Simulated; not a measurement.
The crystal is ZnCdTeSe (zincblende [001] superlattice).

The cell holds 12 atoms: 3 Cd, 3 Se, 3 Zn and 3 Te. Its edges and angles: a = 4.249 Å, b = 4.236 Å, c = 17.996 Å, α = 90.0°, β = 90.0°, γ = 90.0°. It derives from CdSe. Regions: CdSe, 6 atoms (3 Cd and 3 Se); ZnTe, 6 atoms (3 Zn and 3 Te). The structure's axis is c.

```xyz
12
Lattice="4.2493 0.0000 0.0000 0.0000 4.2361 0.0000 0.0000 0.0000 17.9960" Properties=species:S:1:pos:R:3 pbc="T T T"
Cd    0.0000    0.0000    0.8417
Se    2.1246    0.0000    2.3453
Cd    2.1246    2.1180    3.8590
Se    0.0000    2.1180    5.3559
Cd    0.0000    0.0000    6.8662
Se    2.1246    0.0000    8.3747
Zn    2.1246    2.1180    9.6381
Te    0.0000    2.1180   11.1218
Zn    0.0000    0.0000   12.6165
Te    2.1246    0.0000   14.1088
Zn    2.1246    2.1180   15.6099
Te    0.0000    2.1180   17.0894
```

The structure was relaxed with LDA. The runs that relaxed it are not among those shown. Spin-orbit coupling is left out unless a run names it. PAW set soft_2, made with PBE.

Gaps computed with an electronic-structure code without a self-energy: LDA 0.51 eV, LDA+SOC 0.32 eV and HSE06 1.64 eV.

Q: What gap should G0W0 on LDA give (4×4×2 mesh, 966 empty bands, screening to 120 eV, default PAW files)?

About 1.33 eV: on its mesh the run moves the gap from 0.51 eV by +0.83 eV. Among the scalar-relativistic levels given, HSE06 is nearest (+0.31 eV). Spin-orbit coupling is not in that value; its −0.19 eV at the LDA level would bring it to about 1.14 eV. Bands and cutoff are finite, so the gap is not at the basis limit. The miss can reach some tenths of an eV and take either sign; the mesh is an error of its own. The 4×4×2 mesh is coarse for this cell (its supercell is 17 Å along the shortest edge). The RPA ε∞ on it, from the LDA start, is 14.11, 19.85 and 25.78; such meshes misread the long-range screening, most where the gap is narrow. The many-body steps are scalar-relativistic: spin-orbit coupling is not in them.

Wall times in the study that this comes from, which may hold more runs than are used here (ZnCdTeSe, 12 atoms, cutoff 420 eV), all on 1 × NVIDIA H100 80GB HBM3 (shared by up to 6 runs) with 3 threads of AMD EPYC 7R13 (Zen 3), shared host:

| run | level | k-mesh | empty bands | screening cutoff | frequencies | wall time |
| --- | --- | --- | --- | --- | --- | --- |
| SCF and bands | LDA | 6×6×2 | – | – | – | 19 s |
| G0W0 | LDA | 4×4×2 | 966 | 120 eV | contour deformation | 3.4 min |
| SCF and bands | HSE06 | 4×4×2 | – | – | – | 1.9 min |
| SCF and bands | LDA, spin-orbit | 6×6×2 | – | – | – | 21 s |

[Paths, hosts, dates, memory and timing lines, banners, echoed tables and standing remarks are left out of the program output.]

[Logs are printed without paths, hosts, clocks, repeated set-up lines and the standing remarks that a program may print on its own settings, such as how far it seeks lower states.]

[Runs of the session that timed out or met a known fault of the program may be left out.]

[Cells called generated may have been cut or substituted from an entry of the Crystallography Open Database or the Materials Project.]

[Hosts, paths, dates, database ids (printed as entryN), source tags and the programs' standing remarks are cut or masked in the printed files.]
